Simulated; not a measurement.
# Simulated STM of Ni(100)-c(2x2)-Br, hollow site, part 2 of 2

Aim: Tersoff-Hamann images and vacuum spectra of Ni(100)-c(2x2)-Br, hollow site.

Plane-wave DFT, LDA, built-in PAW (the session's first sound run).

So far, work function, upper face (eV): step 2 (relaxing the slab) 4.55; step 3 (images and spectra) 4.53.

## 4. Another functional: hamiltonian.xc = "pbe"

This step: plane-wave DFT, PBE, built-in PAW; Tersoff-Hamann images, but for the change named below.

The geometry is kept and the functional is PBE; other changes against the main runs: but for the change named below files.

input.yaml

```yaml
crystal:
  lattice:
    - [3.52, 0.0, 0.0]
    - [0.0, 3.52, 0.0]
    - [0.0, 0.0, 24.0390179078]
  atoms:
    - { symbol: Ni, position: [0.0, 0.5, 0.3535918161], spin: 0.7 }
    - { symbol: Ni, position: [0.5, 0.0, 0.3535918161], spin: 0.7 }
    - { symbol: Ni, position: [0.0, 0.0, 0.4268061216], spin: 0.7 }
    - { symbol: Ni, position: [0.5, 0.5, 0.4268061216], spin: 0.7 }
    - { symbol: Ni, position: [0.0, 0.5, 0.4950128488], spin: 0.7 }
    - { symbol: Ni, position: [0.5, 0.0, 0.4957745121], spin: 0.7 }
    - { symbol: Ni, position: [0.0, 0.0, 0.5644654561], spin: 0.7 }
    - { symbol: Ni, position: [0.5, 0.5, 0.5644654561], spin: 0.7 }
    - { symbol: Br, position: [0.5, 0.0, 0.6330383414] }
magnetization:
  spin_polarized: true
kpoints:
  mp_grid: { grid: [18, 18, 1] }
hamiltonian:
  xc: pbe
scf:
  occupations: { method: fermi_dirac, width: 0.05 }
  convergence: { dr2_threshold: 1.0e-09 }
  n_extra_bands: 20
efield:
  axis: 3
  dipole_correction: true
  ramp_position: 0.97
  ramp_width: 0.06
output:
  band_densities: [{ e_range: [-0.4, 0] }, { e_range: [0, 0.4] }]
  write_potential: true
  write_density: true
  volumetric_format: npy
```

On the command line:

```bash
> dft run input.yaml --threads 4 --pin off --max-ram 12288MiB --backend cpu --events-out ev --progress --plain --runs-dir out
```

The job ended after 4.2 min (4 threads of Arm Neoverse V1, shared host; peak memory 3.2 GiB).

Numbers from this step:

| Quantity | Value |
| --- | --- |
| energy at zero smearing | -49498.9351 eV |
| total moment | 5.576 μB |
| work function, upper face | 4.207 eV |
| work function, lower face | 4.925 eV |
| dipole along the normal | 0.04918 e·Å |
| decay constant at -0.4 V | 1.164 Å⁻¹ |
| decay constant at +0.4 V | 1.123 Å⁻¹ |
| step between the vacuum levels | -0.7182 eV |

Tip height over the top atom over a1 and a2. Constant current at the density 8.396e-05 e/Å^3, sample bias -0.4 V.

Ten even steps from '0' (1.97 Å) to '9' (2.74 Å):
```
566677889999999998877666
556677889999999998877665
555667888999999988876655
555667788899999888776655
445566778888888887766554
344456677888888877665444
333445667777777776654433
222344566677777666544322
112234456666666665443221
001223455566666555432210
000123445556665554432100
000123345555555554332100
000123445556665554432100
001223455566666555432210
112234456666666665443221
222344566677777666544322
333445667777777776654433
344456677888888877665444
445566778888888887766554
555667788899999888776655
555667888999999988876655
556677889999999998877665
566677889999999998877666
566677889999999998877666
```
Columns: a1 from 0 to 0.958; rows upwards: a2 from 0 to 0.958.

Tip height over the top atom over a1 and a2. Constant current at the density 8.862e-05 e/Å^3, sample bias -0.4 V, tip polarisation 0.4 along the up spin.

Ten even steps from '0' (1.91 Å) to '9' (2.77 Å):
```
556677889999999998877665
556677889999999998877665
555667888999999988876655
455567788899999888776555
444566778888888887766544
334456677888888877665443
333445667777777776654433
222344566677777666544322
112234455666666655443221
001223445566666554432210
000123345555555554332100
000123344555555544332100
000123345555555554332100
001223445566666554432210
112234455666666655443221
222344566677777666544322
333445667777777776654433
334456677888888877665443
444566778888888887766544
455567788899999888776555
555667888999999988876655
556677889999999998877665
556677889999999998877665
556677889999999998877665
```
Columns: a1 from 0 to 0.958; rows upwards: a2 from 0 to 0.958.

Tip height over the top atom over a1 and a2. Constant current at the density 1.293e-04 e/Å^3, sample bias +0.4 V.

Ten even steps from '_' (2.10 Å) to '@' (2.69 Å):
```
********##%%%%%%@@@@@@@@@@@@@@@@@@%%%%%%##******
++++****####%%%%@@@@@@@@@@@@@@@@@@%%%%####****++
++++****####%%%%%%@@@@@@@@@@@@@@%%%%%%####****++
++++++****####%%%%%%@@@@@@@@@@%%%%%%####****++++
====++++****####%%%%%%%%%%%%%%%%%%####****++++==
--====++++****####%%%%%%%%%%%%%%####****++++====
------====++****######%%%%%%######****++====----
::::::--====++****##############****++====--::::
....::::--==++++********##********++++==--::::..
____..::::--==++++**************++++==--::::..__
______..::--====++++++******++++++====--::..____
______..::----==++++++******++++++==----::..____
______..::--====++++++******++++++====--::..____
____..::::--==++++**************++++==--::::..__
....::::--==++++********##********++++==--::::..
::::::--====++****##############****++====--::::
------====++****######%%%%%%######****++====----
--====++++****####%%%%%%%%%%%%%%####****++++====
====++++****####%%%%%%%%%%%%%%%%%%####****++++==
++++++****####%%%%%%@@@@@@@@@@%%%%%%####****++++
++++****####%%%%%%@@@@@@@@@@@@@@%%%%%%####****++
++++****####%%%%@@@@@@@@@@@@@@@@@@%%%%####****++
********##%%%%%%@@@@@@@@@@@@@@@@@@%%%%%%##******
******####%%%%%%@@@@@@@@@@@@@@@@@@%%%%%%####****
```
Columns: a1 from 0 to 0.958; rows upwards: a2 from 0 to 0.958.

Tip height over the top atom over a1 and a2. Constant current at the density 1.028e-04 e/Å^3, sample bias +0.4 V, tip polarisation 0.4 along the up spin.

Ten even steps from '_' (2.11 Å) to '@' (2.70 Å):
```
++++****####%%%%@@@@@@@@@@@@@@@@@@%%%%####****++
++++****####%%%%@@@@@@@@@@@@@@@@@@%%%%####****++
++++++****####%%%%@@@@@@@@@@@@@@%%%%####****++++
==++++++**####%%%%%%@@@@@@@@@@%%%%%%####**++++++
======++****####%%%%%%%%%%%%%%%%%%####****++====
----====++****######%%%%%%%%%%######****++====--
------====++****##################****++====----
::::::--====++******##########******++====--::::
....::::--====++++**************++++====--::::..
____..::::--====++++**********++++====--::::..__
______..::----==++++++++**++++++++==----::..____
______..::----====++++++++++++++====----::..____
______..::----==++++++++**++++++++==----::..____
____..::::--====++++**********++++====--::::..__
....::::--====++++**************++++====--::::..
::::::--====++******##########******++====--::::
------====++****##################****++====----
----====++****######%%%%%%%%%%######****++====--
======++****####%%%%%%%%%%%%%%%%%%####****++====
==++++++**####%%%%%%@@@@@@@@@@%%%%%%####**++++++
++++++****####%%%%@@@@@@@@@@@@@@%%%%####****++++
++++****####%%%%@@@@@@@@@@@@@@@@@@%%%%####****++
++++****####%%%%@@@@@@@@@@@@@@@@@@%%%%####****++
++******####%%%%@@@@@@@@@@@@@@@@@@%%%%####******
```
Columns: a1 from 0 to 0.958; rows upwards: a2 from 0 to 0.958.

Site moment by atom:

```tsv
atom	site moment (μB)
Ni1	0.770
Ni2	0.758
Ni3	0.693
Ni4	0.693
Ni5	0.784
Ni6	0.668
Ni7	0.682
Ni8	0.682
Br9	0.099
```

The work function comes to 4.21 eV, -0.32 eV from the first level.

## 5. Another functional: hamiltonian.xc = "rpbe"

This step: plane-wave DFT, RPBE, built-in PAW; Tersoff-Hamann images, but for the change named below.

The geometry is kept and the functional is RPBE; other changes against the main runs: but for the change named below files.

Edit input.yaml of step 4 so:

```diff
@@ -20,3 +20,3 @@
 hamiltonian:
-  xc: pbe
+  xc: rpbe
 scf:
```

It took 4.3 min on 4 threads; peak memory 3.2 GiB; 17 min of CPU time.

Numbers from this step:

| Quantity | Value |
| --- | --- |
| energy at zero smearing | -49545.4000 eV |
| total moment | 5.624 μB |
| work function, upper face | 4.095 eV |
| work function, lower face | 4.754 eV |
| dipole along the normal | 0.04509 e·Å |
| decay constant at -0.4 V | 1.147 Å⁻¹ |
| decay constant at +0.4 V | 1.105 Å⁻¹ |
| step between the vacuum levels | -0.6585 eV |

Tip height over the top atom over a1 and a2. Constant current at the density 8.626e-05 e/Å^3, sample bias -0.4 V.

Values in Å, 12 rows by 16 columns, each cell a mean:
```
2.43 2.45 2.51 2.56 2.63 2.67 2.70 2.72 2.73 2.72 2.69 2.66 2.60 2.55 2.48 2.44
2.38 2.41 2.47 2.52 2.59 2.63 2.67 2.69 2.69 2.69 2.66 2.62 2.57 2.51 2.44 2.40
2.30 2.33 2.40 2.46 2.53 2.57 2.61 2.63 2.64 2.63 2.60 2.56 2.50 2.44 2.37 2.32
2.19 2.22 2.30 2.37 2.44 2.49 2.54 2.56 2.56 2.55 2.52 2.48 2.41 2.35 2.26 2.21
2.06 2.10 2.19 2.27 2.35 2.41 2.46 2.48 2.49 2.47 2.44 2.39 2.32 2.25 2.15 2.09
1.98 2.02 2.12 2.20 2.30 2.35 2.41 2.43 2.44 2.42 2.39 2.34 2.26 2.18 2.08 2.01
2.01 2.05 2.15 2.23 2.32 2.37 2.42 2.45 2.45 2.44 2.41 2.36 2.28 2.21 2.10 2.04
2.13 2.16 2.24 2.32 2.40 2.45 2.50 2.52 2.52 2.51 2.48 2.44 2.37 2.30 2.21 2.15
2.25 2.28 2.35 2.41 2.49 2.54 2.58 2.60 2.60 2.59 2.56 2.52 2.46 2.40 2.32 2.27
2.35 2.37 2.44 2.49 2.56 2.61 2.65 2.66 2.67 2.66 2.63 2.60 2.54 2.48 2.41 2.36
2.41 2.43 2.49 2.55 2.61 2.65 2.69 2.71 2.71 2.71 2.68 2.64 2.59 2.53 2.47 2.42
2.43 2.46 2.52 2.57 2.63 2.67 2.71 2.73 2.73 2.72 2.70 2.66 2.61 2.56 2.49 2.45
```
Columns: a1 from 0 to 0.958; rows upwards: a2 from 0 to 0.958.

Tip height over the top atom over a1 and a2. Constant current at the density 9.058e-05 e/Å^3, sample bias -0.4 V, tip polarisation 0.4 along the up spin.

Ten even steps from '_' (1.91 Å) to '@' (2.76 Å):
```
++++****####%%%%@@@@@@@@@@@@@@@@@@%%%%####****++
++++****####%%%%@@@@@@@@@@@@@@@@@@%%%%####****++
++++++****##%%%%%%@@@@@@@@@@@@@@%%%%%%##****++++
==++++****####%%%%%%@@@@@@@@@@%%%%%%####****++++
====++++****####%%%%%%%%%%%%%%%%%%####****++++==
--====++++****####%%%%%%%%%%%%%%####****++++====
------==++++****##################****++++==----
::::----==++++******##########******++++==----::
....::::--==++++******************++++==--::::..
__....::----==++++++**********++++++==----::....
____....::--====++++++++**++++++++====--::....__
______..::----====++++++++++++++====----::..____
____....::--====++++++++**++++++++====--::....__
__....::----==++++++**********++++++==----::....
....::::--==++++******************++++==--::::..
::::----==++++******##########******++++==----::
------==++++****##################****++++==----
--====++++****####%%%%%%%%%%%%%%####****++++====
====++++****####%%%%%%%%%%%%%%%%%%####****++++==
==++++****####%%%%%%@@@@@@@@@@%%%%%%####****++++
++++++****##%%%%%%@@@@@@@@@@@@@@%%%%%%##****++++
++++****####%%%%@@@@@@@@@@@@@@@@@@%%%%####****++
++++****####%%%%@@@@@@@@@@@@@@@@@@%%%%####****++
++******####%%%%@@@@@@@@@@@@@@@@@@%%%%####******
```
Columns: a1 from 0 to 0.958; rows upwards: a2 from 0 to 0.958.

Tip height over the top atom over a1 and a2. Constant current at the density 1.389e-04 e/Å^3, sample bias +0.4 V.

Values in Å, 12 rows by 16 columns, each cell a mean:
```
2.45 2.47 2.52 2.56 2.61 2.64 2.67 2.69 2.69 2.68 2.66 2.64 2.59 2.55 2.49 2.46
2.41 2.43 2.48 2.53 2.58 2.62 2.65 2.66 2.67 2.66 2.64 2.61 2.56 2.52 2.46 2.42
2.34 2.36 2.42 2.47 2.53 2.57 2.60 2.62 2.62 2.61 2.59 2.56 2.51 2.46 2.40 2.36
2.25 2.27 2.34 2.39 2.46 2.50 2.54 2.56 2.56 2.55 2.53 2.49 2.43 2.38 2.31 2.26
2.14 2.17 2.25 2.31 2.38 2.43 2.47 2.49 2.50 2.49 2.46 2.42 2.36 2.29 2.21 2.16
2.07 2.11 2.19 2.26 2.34 2.39 2.43 2.45 2.46 2.45 2.42 2.38 2.31 2.24 2.15 2.09
2.10 2.13 2.21 2.28 2.35 2.40 2.45 2.47 2.47 2.46 2.43 2.39 2.33 2.26 2.17 2.12
2.19 2.22 2.29 2.35 2.42 2.46 2.50 2.52 2.53 2.52 2.49 2.46 2.39 2.34 2.26 2.21
2.30 2.32 2.38 2.43 2.50 2.54 2.57 2.59 2.59 2.59 2.56 2.53 2.47 2.42 2.36 2.31
2.38 2.40 2.45 2.50 2.56 2.59 2.63 2.64 2.65 2.64 2.62 2.59 2.54 2.49 2.43 2.39
2.43 2.45 2.50 2.55 2.60 2.63 2.66 2.68 2.68 2.67 2.65 2.63 2.58 2.54 2.48 2.45
2.46 2.48 2.52 2.57 2.62 2.65 2.68 2.69 2.70 2.69 2.67 2.64 2.60 2.56 2.50 2.47
```
Columns: a1 from 0 to 0.958; rows upwards: a2 from 0 to 0.958.

Tip height over the top atom over a1 and a2. Constant current at the density 1.116e-04 e/Å^3, sample bias +0.4 V, tip polarisation 0.4 along the up spin.

Ten even steps from '0' (2.04 Å) to '9' (2.71 Å):
```
566677889999999998877666
556677889999999998877665
555677888999999988877655
555667788899999888776655
445566778888888887766554
344556677888888877665544
333455667777877776655433
223345566777777766554332
112234556666666665543221
001233455566666555433210
000123445556665554432100
000123345555655554332100
000123445556665554432100
001233455566666555433210
112234556666666665543221
223345566777777766554332
333455667777877776655433
344556677888888877665544
445566778888888887766554
555667788899999888776655
555677888999999988877655
556677889999999998877665
566677889999999998877666
666678889999999998887666
```
Columns: a1 from 0 to 0.958; rows upwards: a2 from 0 to 0.958.

The work function comes to 4.10 eV, -0.44 eV from the first level.

## 6. A changed input

This step: plane-wave DFT, LDA, built-in PAW; Tersoff-Hamann images.

A run with a changed input: it repeats the earlier run that gave the images with kpoints.mp_grid.grid from [18, 18, 1] to [4, 4, 1]; its output block differs too.

Edit input.yaml of step 5 so:

```diff
@@ -18,5 +18,5 @@
 kpoints:
-  mp_grid: { grid: [18, 18, 1] }
+  mp_grid: { grid: [4, 4, 1] }
 hamiltonian:
-  xc: rpbe
+  xc: lda
 scf:
```

Wall time 32 s (4 threads); peak memory 0.99 GiB; 2 min of CPU time.

```tsv
quantity	this run	earlier run	difference
work function, upper face (eV)	4.512	4.532	-0.020
work function, lower face (eV)	5.237	5.280	-0.043
dipole along the normal (e·Å)	0.04963	0.05123	-0.0016
total moment (μB)	4.996	5.348	-0.35
decay constant at -0.4 V (Å⁻¹)	1.256	1.209	0.047
corrugation at -0.4 V, setpoint from 2.5 Å (Å)	0.6149	0.6654	-0.051
corrugation at -0.4 V, setpoint from 2.5 Å, polarised tip (Å)	0.7644	0.7164	0.048
decay constant at +0.4 V (Å⁻¹)	1.228	1.179	0.049
corrugation at +0.4 V, setpoint from 2.5 Å (Å)	0.4984	0.6028	-0.10
```

What moves beyond 0.01 in its unit (for the dipole 0.5 % and 5e-5 e·Å, for corrugations under 0.1 Å a tenth of their size): total moment (-0.352 μB), corrugation at +0.4 V, setpoint from 2.5 Å (-0.104 Å), dipole along the normal (-0.0016 e·Å), corrugation at -0.4 V, setpoint from 2.5 Å (-0.0506 Å) and decay constant at +0.4 V (+0.0493 Å⁻¹), among others.

The change shows in the results, which are not taken further.

## 7. Summary of results

```json
{
  "work function": "4.53 eV",
  "filled states, sample bias -0.05 V, setpoint the mean density at 2.5 Å": "corrugation 0.54 Å, highest over Br",
  "filled states, sample bias -0.05 V, setpoint the mean density at 4 Å": "corrugation 0.14 Å, highest over Br",
  "filled states, sample bias -0.4 V, setpoint the mean density at 2.5 Å": "corrugation 0.67 Å, highest over Br",
  "filled states, sample bias -0.4 V, setpoint the mean density at 4 Å": "corrugation 0.21 Å, highest over Br",
  "filled states, sample bias -1.2 V, setpoint the mean density at 2.5 Å": "corrugation 0.62 Å, highest over Br",
  "filled states, sample bias -1.2 V, setpoint the mean density at 4 Å": "corrugation 0.20 Å, highest over Br",
  "empty states, sample bias +0.05 V, setpoint the mean density at 2.5 Å": "corrugation 0.74 Å, highest over Br",
  "empty states, sample bias +0.05 V, setpoint the mean density at 4 Å": "corrugation 0.32 Å, highest over Br",
  "empty states, sample bias +0.4 V, setpoint the mean density at 2.5 Å": "corrugation 0.60 Å, highest over Br",
  "empty states, sample bias +0.4 V, setpoint the mean density at 4 Å": "corrugation 0.19 Å, highest over Br",
  "empty states, sample bias +1.2 V, setpoint the mean density at 2.5 Å": "corrugation 0.65 Å, highest over Br",
  "empty states, sample bias +1.2 V, setpoint the mean density at 4 Å": "corrugation 0.21 Å, highest over Br"
}
```

In words: The bright spots lie over Br in the filled states and over Br in the empty states, with corrugations from 0.14 to 0.74 Å. Between 3 and 5 Å the density falls as exp(−2κz) with κ from 1.13 to 1.26 Å⁻¹, so the current drops by a factor of 9.6 to 12 per ångström. A spin-polarised tip changes the corrugation; over all biases run the largest change is from 0.74 to 0.85 Å. Windows of 0.1 eV or less hold few states of the mesh, so their images are sensitive to sampling. The Tersoff-Hamann model takes an s-wave tip and leaves out forces between tip and sample. Images nearer than 3 Å are at the edge of what it can describe. The in-plane cell was held at the value typed in, not relaxed. The magnetic order is the one reached from the typed start; other orders were not compared. Spin-orbit coupling is left out.

[Logs are printed without paths, hosts, clocks, repeated set-up lines and the standing remarks that a program may print on its own settings, such as how far it seeks lower states.]

[Hosts, paths, dates, database ids (printed as entryN), source tags and the programs' standing remarks are cut or masked in the printed files.]
